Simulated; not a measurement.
# 1T-TiTe2 bilayer, AA: dipole of the cell against applied field, fitted and tested on a withheld row

System: 1T-TiTe2 bilayer, AA, 4 Te and 2 Ti in the cell. Cell as run: a = 3.685, b = 3.685, c = 27.977 Å, angles 90.0, 90.0, 120.0°, 6 atoms. From the study “1T-TiTe2 bilayer (AA) in a perpendicular field”.

Method: plane-wave DFT, PBE-D3(BJ), built-in PAW; response to a field along the normal, atoms held. The program's warnings: vacuum below Fermi and xc potential rough in thin density. There is no gap over 0.03 eV, with or without the field. The main runs have no spin polarisation; a magnetic state could lie lower and would change these results. The field series itself is without spin-orbit coupling.

Results; the value marked ? is withheld:

```csv
applied field (V/Å),dipole of the cell (e·Å)
-0.3,-0.2457
-0.1,?
0,0.0000
0.1,0.0819
0.5,0.4097
```

What dipole of the cell should the row at applied field = -0.1 V/Å hold? Fit a suitable law to the other rows.

**Law.** In a weak field the induced dipole is proportional to the field, so the points should lie on a straight line whose intercept is the permanent dipole. In symbols, p = c0 + c1 F, with dipole of the cell in e·Å.

**Fit.** Least squares on 4 rows: the means are 0.075 for F and 0.061475 for the value; the sums about the means are Sxx = 0.3275 and Sxy = 0.268307. So c1 = Sxy/Sxx = 0.81926 and c0 = 0.061475 − c1 × 0.075 = 3.0534e-5.

```csv
applied field (V/Å),computed,fit,computed − fit
-0.3,-0.2457,-0.24575,0.00005
0,0.0000,0.00003,-0.00003
0.1,0.0819,0.08196,-0.00006
0.5,0.4097,0.40966,0.00004
```

The slope, 0.819 e Å²/V, is the response of the cell; times 14.40 eV Å it is a polarisability volume α of 11.8 Å³. Over the cell's area of 11.76 Å², 4πα/A = 12.6 Å, which in a slab model is d (1 − 1/ε).

**Prediction.** At applied field = -0.1 V/Å the law predicts -0.08190 e·Å. The computed value is -0.0819 e·Å, within one unit of its last digit of the prediction. The row lies between fitted rows, so this is an interpolation. The miss is of the size of the rounding of the printed values.

Wall times in the study that this comes from, which may hold more runs than are used here (PBE-D3(BJ), TiTe2, 6 atoms, k-mesh 12×12×1, cutoff 420 eV), all on 4 threads of Intel Xeon Platinum 8488C (Sapphire Rapids), shared host:

| run | runs | wall time |
| --- | --- | --- |
| SCF, bands and DOS | 2 | 21 to 23 s each |
| SCF and bands | 3 | 12 to 14 s each |

[Logs are printed without paths, hosts, clocks, repeated set-up lines and the standing remarks that a program may print on its own settings, such as how far it seeks lower states.]

[Hosts, paths, dates, database ids (printed as entryN), source tags and the programs' standing remarks are cut or masked in the printed files.]

[Maps of the electrostatic potential energy from the program leave out the sawtooth potential of an applied field or a dipole correction, so their vacuum need not be flat; planar profiles and work functions include it.]
